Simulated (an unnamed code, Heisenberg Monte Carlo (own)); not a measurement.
# 1 ML Ni on Au(001), 1 substrate layers: checking a spin model with pencil and paper

Task: from a short table of exchange couplings for 1 ML Ni on Au(001), 1 substrate layers, derive the molecular field and what follows from it.

Method: PBE; plane-wave spin-polarised DFT, collinear, PAW, exchange couplings from one run's states; PAW set soft_1, in the unnamed code.

In doubt: warnings of the run leave room for a lower electronic state (unnamed code), so energies may not be the lowest and differences between runs may mislead; couplings from runs with rigid moments are approximate, which bears on exchange couplings and what follows from them.

### 1. The structure

The cell holds 4 atoms: 2 Au and 2 Ni. Its edges and angles: a = 5.756 Å, b = 4.070 Å, c = 15.742 Å, α = 90.0°, β = 90.0°, γ = 45.0°. pseudomorphic film on a typed substrate lattice, hard-sphere layer spacings, unrelaxed, 14 A of vacuum. Vacuum lies along c.

### 2. Given

File input.yaml:

```yaml
crystal:
  lattice:
    - [5.75585, 0.0, 0.0]
    - [2.877925, 2.877925, 0.0]
    - [0.0, 0.0, 15.742301]
  atoms:
    - { symbol: Au, position: [0.0, 0.0, 0.444662] }
    - { symbol: Au, position: [0.5, 0.0, 0.444662] }
    - { symbol: Ni, position: [0.0, 0.5, 0.555338], spin: -0.8 }
    - { symbol: Ni, position: [0.5, 0.5, 0.555338], spin: -0.8 }
magnetization:
  spin_polarized: true
kpoints:
  mp_grid: { grid: [6, 12, 1] }
  band_path:
    path: [[0.0, 0.0, 0.0], [0.0, 0.5, 0.0], [1.0, 1.0, 0.0], [0.0, 0.0, 0.0]]
    npoints: 11
hamiltonian:
  xc: pbe
  pseudopotentials: { kind: paw, paw: { folder: soft_1 } }
scf:
  occupations: { method: fermi_dirac, width: 0.15 }
  lower_state_search: "off"
output:
  write_bands: true
  eigenstates:
    nscf_kmesh: { grid: [10, 20, 1] }
    top_band: c55
    exchange_couplings: { magnetic: [{ species: Ni }] }
checkpoint:
  read: ground.run
```

Launch:

```
dft run input.yaml --threads 4 --pin off --max-ram 8192MiB --backend cpu --events-out ev --progress --plain --runs-dir out
```

Numbers of over 12 decimals in the logs are rounded to 6 here.

Log:

```text
[...]
k-point 0 ↑: bands = [... 33 lower, 0.2473, 0.2678, 0.2678, 0.3913, 0.6218, 2.4809, 3.7679, 3.7679, ... 7 higher]
  k-point 1 ↑: bands = [... 33 lower, 0.1923, 0.2237, 0.2834, 0.3700, 0.5222, 2.7154, 3.1960, 3.4517, ... 7 higher]
  k-point 2 ↑: bands = [... 33 lower, 0.1154, 0.2500, 0.2898, 0.2911, 0.3421, 2.4751, 2.8440, 3.3012, ... 7 higher]
  k-point 15 ↓: bands = [... 33 lower, -0.6983, -0.5882, -0.5882, -0.4629, -0.4629, 1.7793, 1.7793, 5.4144, ... 7 higher]
[key lines of the parts left out:]
SCF converged after 3 iterations
Magnetization: -1.4866 μB (36.2567 up, 37.7433 down)
Free energy (F): -37978.446992 eV
Fermi energy:    0.377960 eV
```

It took 4.3 min on 4 threads of Arm Neoverse V2, shared host; peak memory 2.2 GiB; 17 min of CPU time.

This run about the ferromagnetic state, at constrained moments, gave the couplings below. The convention is E = −Σ J_ij e_i·e_j over ordered pairs of unit vectors, so every pair counts twice and J > 0 favours parallel moments. The Ni atoms that carry the moments see the same couplings, so one of them stands for all; s is +1 for neighbours whose moment is parallel in this state and −1 for opposed ones.

```
distance (Å)  neighbours z   s  J (meV)
        2.88             4  +1     4.62
        4.07             4  +1   0.0828
```

Shells beyond 4.07 Å are left out: from this cut on the running sum stays, over the next shells, within 2.5 % of the sum out to 5.8 Å, so closeness to the program's value is partly built in; the exercise shows the formula.

### 3. Mean-field temperature

Replace the neighbours of one spin by their thermal mean, ⟨e_j⟩ = s_j m ẑ. Since each pair enters the energy twice, the spin feels E = −h e_z with h = 2 J₀ m and J₀ = Σ z s J. A classical unit vector in this field has m = L(h/k_BT), and the Langevin function starts as L(x) ≈ x/3. A solution with m ≠ 0 first appears where 2 J₀/(3 k_BT) = 1.

| distance (Å) | z × s × J | term (meV) | running J₀ (meV) | 2 J₀/3k_B (K) |
| --- | --- | --- | --- | --- |
| 2.88 | 4 × (+1) × (4.62) | 18.5 | 18.5 | 143 |
| 4.07 | 4 × (+1) × (0.0828) | 0.331 | 18.8 | 146 |

With k_B = 0.08617 meV/K: T = 2 × 18.81 / (3 × 0.08617) = 146 K. The program, summing all shells, gives 143 K.

### 4. Energies of other orders

The energy of a collinear order is −Σ z s J a spin, with the signs s of that order. Summed by program over every pair out to 5.8 Å, against the free energies of self-consistent runs at a smearing of 0.15 eV (meV a magnetic atom, above «ferro +»; q in fractions of the reciprocal vectors of the smallest cell):

| typed order | from the couplings | self-consistent | largest moment (μB) |
| --- | --- | --- | --- |
| antiferro q=(0,1/2,0) +− | 19.2 | 17.7 | 0.64 |

### 5. Outcome

| Property | Result |
| --- | --- |
| J₀ from the table | 18.8 meV |
| mean-field temperature by hand | 146 K |
| mean-field temperature of the program | 143 K |

**Reading.** The table gives J₀ = 18.8 meV and a mean-field temperature of 146 K, 1.5 % from the program's value. Summed by distance, the neighbours at 2.88 Å support the order most, with 18.5 meV. The couplings miss the energies of the other orders by up to 8 %; leaving out the last 1 Å of pairs moves the sums by under 0.01 meV.

What this leaves open: Isotropic couplings in fewer than three dimensions give no order above 0 K, so the mean-field number is a scale of the couplings and no transition. In sibling runs with other settings (the kind of rotation; 1 of 1 at rigid moments) this order has 138 K in mean field. This exercise is set only for crystals whose listed pairs give the program's mean-field value within 4 %, so that agreement is no test of the method. Temperatures are for classical spins of fixed length. Moments collapsed or turned in other starts, so a Heisenberg model is a rough guide here. The program's own search for lower states was off in the run that this rests on.

[Logs and program files are shortened in this print: banners, set-up blocks, solver, clock and traceback lines can be left out without a mark of their own.]

[Logs are printed without paths, hosts, clocks, repeated set-up lines and the standing remarks that a program may print on its own settings, such as how far it seeks lower states.]

[Hosts, paths, dates, database ids (printed as entryN), source tags and the programs' standing remarks are cut or masked in the printed files.]

[Where a cell is said to come from a database of computed structures, the database is the Materials Project.]
